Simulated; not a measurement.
**Simulated STM of WSi2N4, 2 layers, AB**

Aim: Tersoff-Hamann images and vacuum spectra of WSi2N4, 2 layers, AB.

Main program and level: unnamed code; plane-wave DFT, PBE-D4, built-in PAW, in the first sound run; inputs show where later runs differ.

This is a report of a sequence of runs, with most program output left out.

### 1. The structure

The cell holds 14 atoms: 8 N, 4 Si and 2 W. Its edges and angles: a = 2.920 Å, b = 2.920 Å, c = 65.802 Å, α = 90.0°, β = 90.0°, γ = 120.0°. Vacuum lies along c.

Coordinates:

```xyz
14
Lattice="2.9200 0.0000 0.0000 -1.4600 2.5288 0.0000 0.0000 0.0000 65.8020" Properties=species:S:1:pos:R:3
N     0.0000    0.0000   24.2000
Si    0.0000    1.6859   24.6694
N     0.0000    1.6859   26.4194
W     0.0000    0.0000   27.7505
N     0.0000    1.6859   29.0816
Si    0.0000    1.6859   30.8316
N     0.0000    0.0000   31.3010
N     0.0000    1.6859   34.5010
Si    1.4600    0.8429   34.9705
N     1.4600    0.8429   36.7205
W     0.0000    1.6859   38.0515
N     1.4600    0.8429   39.3826
Si    1.4600    0.8429   41.1326
N     0.0000    1.6859   41.6020
```

### 2. Relaxation

The starting cell is a guess, so the in-plane lattice and the atoms are relaxed first, with the slab cut off from its images along the normal.

File input.yaml:

```yaml
crystal:
  lattice:
    - [2.92, 0.0, 0.0]
    - [-1.46, 2.5287941791, 0.0]
    - [0.0, 0.0, 65.8020441666]
  atoms:
    - { symbol: "N", position: [0.0, 0.0, 0.3677697297] }
    - { symbol: Si, position: [0.3333333333, 0.6666666667, 0.3749037373] }
    - { symbol: "N", position: [0.3333333333, 0.6666666667, 0.4014986558] }
    - { symbol: W, position: [0.0, 0.0, 0.4217271879] }
    - { symbol: "N", position: [0.3333333333, 0.6666666667, 0.4419557199] }
    - { symbol: Si, position: [0.3333333333, 0.6666666667, 0.4685506384] }
    - { symbol: "N", position: [0.0, 0.0, 0.475684646] }
    - { symbol: "N", position: [0.3333333333, 0.6666666667, 0.524315354] }
    - { symbol: Si, position: [0.6666666667, 0.3333333333, 0.5314493616] }
    - { symbol: "N", position: [0.6666666667, 0.3333333333, 0.5580442801] }
    - { symbol: W, position: [0.3333333333, 0.6666666667, 0.5782728121] }
    - { symbol: "N", position: [0.6666666667, 0.3333333333, 0.5985013442] }
    - { symbol: Si, position: [0.6666666667, 0.3333333333, 0.6250962627] }
    - { symbol: "N", position: [0.3333333333, 0.6666666667, 0.6322302703] }
  periodic: [true, true, false]
kpoints:
  mp_grid: { grid: [11, 11, 1] }
hamiltonian:
  xc: pbe
  dispersion: d4
scf:
  occupations: { method: fermi_dirac, width: 0.05 }
  convergence: { dr2_threshold: 1.0e-09 }
relax:
  f_tol: 0.015
  max_steps: 90
  cell: {}
output:
  write_potential: true
  write_density: true
  volumetric_format: npy
```

Started as:

```bash
$ dft run input.yaml --threads 2 --pin off --max-ram 3072MiB --backend cpu --events-out ev --progress --plain --runs-dir out
```

Elapsed: 97 s, on 2 threads of AMD EPYC 9R45, shared host; peak memory 0.93 GiB.

The steps of the relaxation:

```tsv
step	energy less that of the first step (eV)	largest force component (eV/Å)	volume (Å³)
1	0.0000	1.8674	485.89
2	-0.3727	0.8285	478.38
3	-0.4526	0.0757	475.01
4	-0.4539	0.0439	475.73
5	-0.4518	0.2265	475.82
6	-0.4540	0.0044	475.76
7*	-0.4457	0.0045	475.76
8	-0.4459	0.0068	475.64
9*	-0.4457	0.0068	475.64
```

Relaxation steps marked * repeat the geometry before them on a plane-wave basis chosen anew for their cell, so energy and pressure can jump there. Relaxation step 5 was tried and not accepted.

Forces are held to the 6 operations that the run works with; a distortion that breaks them can't arise in this run.

```tsv
cell as run	before	after	change
a (Å)	2.920	2.889	-1.1 %
b (Å)	2.920	2.889	-1.1 %
```

The atoms that moved most (Å, along periodic axes as changes of fractional coordinates times the final cell, across vacuum about the mean position):

```tsv
atom	dx	dy	dz	length
N3	0.000	0.000	0.232	0.232
N12	0.000	0.000	-0.232	0.232
Si2	0.000	0.000	0.232	0.232
Si13	0.000	0.000	-0.232	0.232
N1	0.000	0.000	0.179	0.179
N14	0.000	0.000	-0.179	0.179
W4	0.000	0.000	0.163	0.163
W11	0.000	0.000	-0.163	0.163
```

Final coordinates:

```xyz
14
Lattice="2.8890 0.0000 0.0000 -1.4445 2.5020 0.0000 0.0000 0.0000 65.8020" Properties=species:S:1:pos:R:3
N     0.0000    0.0000   24.3795
Si    0.0000    1.6680   24.9012
N     0.0000    1.6680   26.6518
W     0.0000    0.0000   27.9136
N     0.0000    1.6680   29.1755
Si    0.0000    1.6680   30.9257
N     0.0000    0.0000   31.4430
N     0.0000    1.6680   34.3581
Si    1.4445    0.8340   34.8767
N     1.4445    0.8340   36.6268
W     0.0000    1.6680   37.8885
N     1.4445    0.8340   39.1504
Si    1.4445    0.8340   40.9009
N     0.0000    1.6680   41.4227
```

Numbers from this step:

* gap on the k-mesh: 2.281 eV

The lattice constant a goes from 2.920 to 2.889 Å.

### 3. Images and spectra

This step: plane-wave DFT, PBE-D4, built-in PAW; Tersoff-Hamann images.

In the Tersoff-Hamann model the current follows the density of the states between the Fermi level and the bias, at the tip's place. That density is a faint tail, so the mesh is dense, empty bands are added and converged tightly, and narrow windows give the spectrum.

The cell differs from the one that the last finished run ended in (c 65.802 → 34.043 Å).

File input.yaml:

```yaml
crystal:
  lattice:
    - [2.8890457747, 0.0, 0.0]
    - [-1.4445228874, 2.5019870336, 0.0]
    - [0.0, 0.0, 34.043216513]
  atoms:
    - { symbol: "N", position: [0.0, 0.0, 0.2496826349] }
    - { symbol: Si, position: [0.3333333333, 0.6666666667, 0.2650096522] }
    - { symbol: "N", position: [0.3333333333, 0.6666666667, 0.3164302286] }
    - { symbol: W, position: [0.0, 0.0, 0.3534970356] }
    - { symbol: "N", position: [0.3333333333, 0.6666666667, 0.3905627183] }
    - { symbol: Si, position: [0.3333333333, 0.6666666667, 0.4419736058] }
    - { symbol: "N", position: [0.0, 0.0, 0.4571713992] }
    - { symbol: "N", position: [0.3333333333, 0.6666666667, 0.5427997438] }
    - { symbol: Si, position: [0.6666666667, 0.3333333333, 0.5580326252] }
    - { symbol: "N", position: [0.6666666667, 0.3333333333, 0.6094402785] }
    - { symbol: W, position: [0.3333333333, 0.6666666667, 0.6465018004] }
    - { symbol: "N", position: [0.6666666667, 0.3333333333, 0.6835697622] }
    - { symbol: Si, position: [0.6666666667, 0.3333333333, 0.734990278] }
    - { symbol: "N", position: [0.3333333333, 0.6666666667, 0.7503173651] }
kpoints:
  mp_grid: { grid: [24, 24, 1] }
hamiltonian:
  xc: pbe
  dispersion: d4
scf:
  occupations: { method: fermi_dirac, width: 0.05 }
  convergence: { dr2_threshold: 1.0e-09 }
  n_extra_bands: 22
efield:
  axis: 3
  dipole_correction: true
  ramp_position: 0.97
  ramp_width: 0.06
output:
  band_densities:
    - { e_range: [-1.0, 0] }
    - { e_range: [-1.5, 0] }
    - { e_range: [-2.5, 0] }
    - { e_range: [0, 1.0] }
    - { e_range: [0, 1.5] }
    - { e_range: [0, 2.5] }
    - { e_range: [-3.0, -2.8] }
    - { e_range: [-2.8, -2.6] }
    - { e_range: [-2.6, -2.4] }
    - { e_range: [-2.4, -2.2] }
    - { e_range: [-2.2, -2.0] }
    - { e_range: [-2.0, -1.8] }
    - { e_range: [-1.8, -1.6] }
    - { e_range: [-1.6, -1.4] }
    - { e_range: [-1.4, -1.2] }
    - { e_range: [-1.2, -1.0] }
    - { e_range: [-1.0, -0.8] }
    - { e_range: [-0.8, -0.6] }
    - { e_range: [-0.6, -0.4] }
    - { e_range: [-0.4, -0.2] }
    - { e_range: [-0.2, 0.0] }
    - { e_range: [0.0, 0.2] }
    - { e_range: [0.2, 0.4] }
    - { e_range: [0.4, 0.6] }
    - { e_range: [0.6, 0.8] }
    - { e_range: [0.8, 1.0] }
    - { e_range: [1.0, 1.2] }
    - { e_range: [1.2, 1.4] }
    - { e_range: [1.4, 1.6] }
    - { e_range: [1.6, 1.8] }
    - { e_range: [1.8, 2.0] }
    - { e_range: [2.0, 2.2] }
    - { e_range: [2.2, 2.4] }
    - { e_range: [2.4, 2.6] }
    - { e_range: [2.6, 2.8] }
    - { e_range: [2.8, 3.0] }
  band_residual_tolerance: 0.0001
  dos: { projected: true, e_range: [-5, 4] }
  write_potential: true
  write_density: true
  volumetric_format: npy
```

The job ended after 26 s (2 threads; peak memory 1.3 GiB; 52 s of CPU time).

This step gave:

| Item | Value |
| --- | --- |
| gap on the k-mesh | 2.227 eV |
| dipole along the normal | 0.005902 e·Å |
| decay constant at -1.5 V | 1.167 Å⁻¹ |
| decay constant at -2.5 V | 1.311 Å⁻¹ |
| decay constant at +1.5 V | 1.398 Å⁻¹ |
| decay constant at +2.5 V | 0.8115 Å⁻¹ |
| step between the vacuum levels | -0.1477 eV |
| ionisation energy, upper face | 5.156 eV |
| electron affinity, upper face | 2.928 eV |
| ionisation energy, lower face | 5.303 eV |

Tip height over the top atom over a1 and a2. Constant current at the density 5.651e-05 e/Å^3, sample bias +2.5 V.

Ten even steps from '0' (3.986 Å) to '9' (4.013 Å):
```
00112345566554321100
01123445555544321100
11223444444443221111
22334444444443322222
33444444444444333333
44444444444444444444
55544444444555555555
65544444445566777776
66544444456677888877
76544444567788888887
65544445567889999887
65444445678899999887
54433445678999999876
43323345788999998875
32222345788999988754
21112345788999887543
11112345788888875432
00012345778887754321
00012345677776543210
00012345667665432100
```
Columns: a1 from 0 to 0.95; rows upwards: a2 from 0 to 0.95.

Tip height over the top atom over a1 and a2. Constant current at the density 7.304e-06 e/Å^3, sample bias -1.5 V.

Ten even steps from '_' (2.456 Å) to '@' (2.541 Å):
```
____..::--==++**########**++==--::..____
__..::--==++**##%%%%%%##**++==--::..____
..::--==++**##%%%%%%%%##**++==--::......
::--==++**##%%@@@@@@%%##**++==--::......
--==++**##%%@@@@@@@@%%##**++==--::::::::
==++**##%%@@@@@@@@@@%%##**++==----::----
++**##%%@@@@@@@@@@@@%%##**++==--------==
**##%%%%@@@@@@@@@@%%%%##**++====--====++
**##%%%%@@@@@@@@%%%%##**++++========++++
**##%%%%%%%%%%%%%%##****++==========++**
**################****++++========++++**
******************++++++==========++++++
++++++++++++++++++++================++++
========================================
----------------====================----
::::::::::::------==============------::
..........::::--======++++======--::::..
______....::----==++++++++++==----::....
______....::--==++++****++++==--::....__
______..::--==++**********++==--::..____
```
Columns: a1 from 0 to 0.95; rows upwards: a2 from 0 to 0.95.

Tip height over the top atom over a1 and a2. Constant current at the density 2.436e-05 e/Å^3, sample bias -2.5 V.

Values in Å, 12 rows by 16 columns, each cell a mean:
```
2.28 2.32 2.38 2.44 2.50 2.53 2.56 2.57 2.57 2.55 2.52 2.48 2.42 2.36 2.30 2.27
2.35 2.40 2.46 2.51 2.55 2.58 2.60 2.60 2.59 2.56 2.53 2.48 2.42 2.37 2.33 2.32
2.43 2.47 2.52 2.56 2.60 2.61 2.62 2.62 2.60 2.57 2.53 2.48 2.43 2.39 2.37 2.38
2.50 2.53 2.57 2.60 2.62 2.63 2.63 2.62 2.59 2.56 2.52 2.48 2.44 2.43 2.43 2.45
2.53 2.56 2.59 2.61 2.62 2.63 2.62 2.60 2.58 2.54 2.51 2.48 2.46 2.46 2.47 2.50
2.55 2.57 2.59 2.60 2.61 2.60 2.59 2.58 2.55 2.53 2.50 2.48 2.48 2.48 2.50 2.52
2.54 2.55 2.56 2.57 2.57 2.56 2.55 2.54 2.52 2.50 2.49 2.49 2.49 2.49 2.51 2.52
2.51 2.51 2.51 2.51 2.51 2.51 2.50 2.50 2.49 2.49 2.49 2.49 2.49 2.49 2.49 2.50
2.45 2.45 2.45 2.45 2.45 2.46 2.47 2.47 2.48 2.49 2.49 2.49 2.48 2.47 2.47 2.46
2.37 2.36 2.36 2.38 2.40 2.43 2.45 2.47 2.49 2.49 2.49 2.48 2.46 2.44 2.42 2.39
2.29 2.29 2.31 2.35 2.40 2.44 2.47 2.49 2.51 2.51 2.50 2.48 2.45 2.41 2.36 2.32
2.25 2.27 2.31 2.37 2.43 2.48 2.51 2.53 2.54 2.53 2.51 2.48 2.43 2.38 2.32 2.27
```
Columns: a1 from 0 to 0.95; rows upwards: a2 from 0 to 0.95.

Tip height over the top atom over a1 and a2. Constant current at the density 4.333e-07 e/Å^3, sample bias -2.5 V.

Values in Å, 12 rows by 16 columns, each cell a mean:
```
3.957 3.964 3.974 3.985 3.998 4.008 4.016 4.019 4.019 4.014 4.005 3.995 3.981 3.970 3.961 3.956
3.969 3.977 3.988 4.000 4.012 4.021 4.025 4.026 4.023 4.016 4.006 3.994 3.981 3.971 3.965 3.963
3.983 3.993 4.004 4.014 4.024 4.030 4.032 4.031 4.024 4.016 4.006 3.995 3.984 3.977 3.974 3.976
4.000 4.008 4.018 4.025 4.032 4.035 4.034 4.031 4.023 4.015 4.006 3.997 3.989 3.986 3.986 3.990
4.010 4.017 4.024 4.029 4.033 4.033 4.031 4.027 4.020 4.013 4.005 3.999 3.995 3.994 3.996 4.001
4.014 4.020 4.024 4.026 4.028 4.027 4.024 4.021 4.015 4.009 4.004 4.001 3.999 4.001 4.004 4.008
4.012 4.014 4.015 4.016 4.016 4.015 4.013 4.011 4.008 4.006 4.004 4.003 4.003 4.004 4.006 4.008
4.002 4.002 4.002 4.002 4.002 4.003 4.003 4.003 4.003 4.003 4.003 4.003 4.003 4.003 4.003 4.002
3.989 3.987 3.986 3.987 3.989 3.992 3.995 3.998 4.001 4.002 4.003 4.003 4.000 3.998 3.995 3.992
3.972 3.970 3.971 3.973 3.979 3.986 3.992 3.998 4.002 4.004 4.004 4.001 3.996 3.990 3.983 3.977
3.959 3.959 3.962 3.969 3.978 3.987 3.996 4.002 4.006 4.007 4.004 3.999 3.990 3.981 3.972 3.965
3.954 3.956 3.963 3.972 3.985 3.995 4.004 4.010 4.012 4.010 4.005 3.997 3.985 3.974 3.964 3.956
```
Columns: a1 from 0 to 0.95; rows upwards: a2 from 0 to 0.95.

The density is 0 e/Å³ all over the map of a1 and a2.

The local density of states 4 A over the top atom by energy, zero at the Fermi level of the run, which the smearing sets inside the gap; values in e/(Å³ eV):

```tsv
energy (eV)	mean over the cell	over N (atom 14)	over Si (atom 13)
-2.90	4.4e-8	1.2e-7	7.6e-9
-2.70	1.0e-15	1.3e-17	1.1e-17
-2.30	1.7e-7	2.2e-7	1.8e-7
-2.10	5.3e-8	8.5e-8	5.1e-8
-1.70	1.3e-7	1.4e-7	1.2e-7
-1.50	3.4e-7	3.5e-7	3.4e-7
-1.30	9.5e-7	9.6e-7	9.5e-7
-0.90	0	0	0
-0.70	0	0	0
-0.50	0	0	0
-0.10	0	0	0
0.10	0	0	0
0.50	0	0	0
0.70	0	0	0
0.90	0	0	0
1.30	5.0e-7	3.2e-7	9.8e-7
1.50	6.3e-5	6.4e-5	6.4e-5
1.70	2.2e-5	2.2e-5	2.3e-5
2.10	8.8e-6	8.4e-6	1.0e-5
2.30	1.6e-4	1.6e-4	1.6e-4
2.70	4.0e-5	3.9e-5	4.1e-5
2.90	2.5e-4	2.5e-4	2.6e-4
```

States from -2.5 to 0 eV. Planar mean of the window's density against height over the top atom:

```tsv
height over the top atom (Å)	planar mean of the window's density (e/Å³)
1.50	3.9e-4
1.75	1.9e-4
2.00	9.7e-5
2.25	4.9e-5
2.50	2.4e-5
2.75	1.2e-5
3.00	6.2e-6
3.25	3.2e-6
3.50	1.6e-6
3.75	8.4e-7
4.00	4.3e-7
4.25	2.3e-7
4.50	1.2e-7
4.75	6.2e-8
5.00	3.3e-8
5.25	1.8e-8
5.50	9.4e-9
5.75	5.1e-9
6.00	2.7e-9
6.25	1.5e-9
6.50	8.1e-10
6.75	4.4e-10
```

Projected DOS per atom over height of the atomic layer and energy from the Fermi level. Layers: N Si N W N Si N N Si N W N Si N from below.

Values in states/eV, 22 rows by 14 columns, each cell a mean:
```
0.12 0.27 0.23 1.03 0.23 0.25 0.12 0.15 0.34 0.35 1.27 0.35 0.39 0.17
0.09 0.21 0.19 1.12 0.19 0.19 0.08 0.08 0.20 0.20 1.11 0.20 0.22 0.09
0.08 0.18 0.15 1.47 0.15 0.17 0.07 0.06 0.14 0.13 1.17 0.13 0.16 0.07
0.30 0.55 0.29 1.86 0.30 0.56 0.30 0.20 0.39 0.25 1.87 0.24 0.40 0.21
0.12 0.28 0.26 1.03 0.26 0.27 0.12 0.21 0.40 0.23 1.16 0.22 0.41 0.21
0.27 0.47 0.38 1.86 0.37 0.48 0.27 0.28 0.50 0.50 2.17 0.50 0.51 0.28
0.02 0.07 0.01 0.15 0.01 0.07 0.03 0.07 0.18 0.04 0.40 0.04 0.15 0.06
0.00 0.00 0.00 0.00 0.00 0.00 0.00 0.00 0.00 0.00 0.00 0.00 0.00 0.00
0.00 0.00 0.00 0.00 0.00 0.00 0.00 0.00 0.00 0.00 0.00 0.00 0.00 0.00
0.00 0.00 0.00 0.00 0.00 0.00 0.00 0.00 0.00 0.00 0.00 0.00 0.00 0.00
0.00 0.00 0.00 0.00 0.00 0.00 0.00 0.00 0.00 0.00 0.00 0.00 0.00 0.00
0.00 0.00 0.00 0.00 0.00 0.00 0.00 0.00 0.00 0.00 0.00 0.00 0.00 0.00
0.01 0.01 0.02 0.15 0.02 0.01 0.01 0.00 0.00 0.01 0.05 0.01 0.00 0.00
0.02 0.01 0.07 0.54 0.07 0.01 0.02 0.01 0.01 0.05 0.37 0.05 0.01 0.01
0.04 0.02 0.14 1.25 0.14 0.02 0.04 0.03 0.01 0.11 0.91 0.11 0.01 0.03
0.06 0.03 0.17 1.70 0.17 0.03 0.06 0.08 0.04 0.24 2.31 0.24 0.04 0.08
0.11 0.00 0.08 0.01 0.08 0.00 0.10 0.03 0.00 0.02 0.00 0.02 0.00 0.03
0.31 0.01 0.38 0.06 0.39 0.01 0.37 0.30 0.01 0.21 0.03 0.20 0.00 0.25
1.23 0.04 1.19 0.38 1.13 0.04 1.33 0.95 0.03 0.88 0.23 0.93 0.02 0.81
0.77 0.03 0.98 0.54 1.05 0.04 0.56 0.86 0.04 1.20 0.51 1.13 0.04 1.12
0.74 0.06 0.93 0.62 0.82 0.04 0.55 0.51 0.04 0.83 0.57 0.92 0.05 0.68
0.57 0.07 0.82 0.63 0.86 0.07 0.62 0.63 0.05 0.86 0.66 0.86 0.06 0.60
```
Columns: height of the atomic layer (Å) from 8.5 to 25.5 (not evenly spaced); rows upwards: energy from the Fermi level (eV) from -4.97 to 3.92.

Band density in the ca plane at fractional y = 0.667, with atoms of Si and N and W within 0.2 Å of it.

Values in units of 1e-2 Å⁻³, 5 rows by 16 columns, each cell a mean:
```
0.0 0.0 0.0 0.0 0.0 0.0 0.0 0.0 0.0 0.0 0.2 1.1 0.2 0.0 0.0 0.0
0.0 0.0 0.0 0.0 0.0 0.0 0.0 0.0 0.0 0.1 0.1 0.7 0.1 0.1 0.0 0.0
0.0 0.0 0.0 0.0 0.0 0.0 0.0 0.0 0.1 0.8 0.5 0.1 0.6 0.8 0.1 0.0
0.0 0.0 0.0 0.0 0.0 0.0 0.0 0.0 0.1 1.2 0.8 0.1 1.0 1.2 0.1 0.0
0.0 0.0 0.0 0.0 0.0 0.0 0.0 0.0 0.0 0.2 0.2 0.4 0.2 0.2 0.0 0.0
```
Columns run along c (16.0 Å, from fractional 0.02 to 0.49 of the cell), rows up along a (2.9 Å). Atoms in or near the plane, at fractional coordinates: Si at (0.27, 0.33), N at (0.32, 0.33), N at (0.39, 0.33), Si at (0.44, 0.33).

Band density in the ca plane at fractional y = 0.667, with atoms of Si and N and W within 0.2 Å of it.

Values in Å⁻³, 5 rows by 16 columns, each cell a mean:
```
0.01 0.00 0.00 0.00 0.00 0.00 0.01 0.01 0.07 0.03 0.01 0.00 0.00 0.00 0.00 0.00
0.01 0.00 0.00 0.00 0.00 0.00 0.01 0.02 0.12 0.05 0.01 0.00 0.00 0.00 0.00 0.00
0.06 0.01 0.00 0.00 0.01 0.02 0.01 0.09 0.21 0.19 0.03 0.01 0.02 0.00 0.00 0.00
0.08 0.01 0.00 0.00 0.02 0.03 0.01 0.13 0.26 0.28 0.04 0.01 0.04 0.01 0.00 0.00
0.02 0.01 0.00 0.00 0.00 0.00 0.00 0.03 0.15 0.07 0.02 0.00 0.00 0.00 0.00 0.00
```
Columns run along c (16.0 Å, from fractional 0.39 to 0.86 of the cell), rows up along a (2.9 Å). Atoms in or near the plane, at fractional coordinates: Si at (0.44, 0.33), N at (0.54, 0.33), W at (0.65, 0.33), N at (0.75, 0.33).

Band density in the ca plane at fractional y = 0.667, with atoms of Si and N and W within 0.2 Å of it.

Ten steps, logarithmic in the rise over the least value, from '0' (0.00 × 1e-2 Å⁻³) to '9' (1.90 × 1e-2 Å⁻³), each cell a mean:
```
00000000000112456643233785333456653222356789
00000000000112456643233785333456653222356789
00000000001245566542234775322456665533345677
00000000012467766543444565443356677653235676
00000000013578754434543333354334578764225798
00000000013578754334542222354334478764225898
00000000012467765543444554454355677753235676
00000000001345666542234775322456666543345667
```
Columns run along c (16.0 Å, from fractional 0.10 to 0.57 of the cell), rows up along a (2.9 Å). Atoms in or near the plane, at fractional coordinates: Si at (0.27, 0.33), N at (0.32, 0.33), N at (0.39, 0.33), Si at (0.44, 0.33), N at (0.54, 0.33).

Over the biases and setpoints the corrugation runs from 0.0091 to 0.60 Å.

[end of part 1 of 2]

[Logs are printed without paths, hosts, clocks, repeated set-up lines and the standing remarks that a program may print on its own settings, such as how far it seeks lower states.]

[Hosts, paths, dates, database ids (printed as entryN), source tags and the programs' standing remarks are cut or masked in the printed files.]
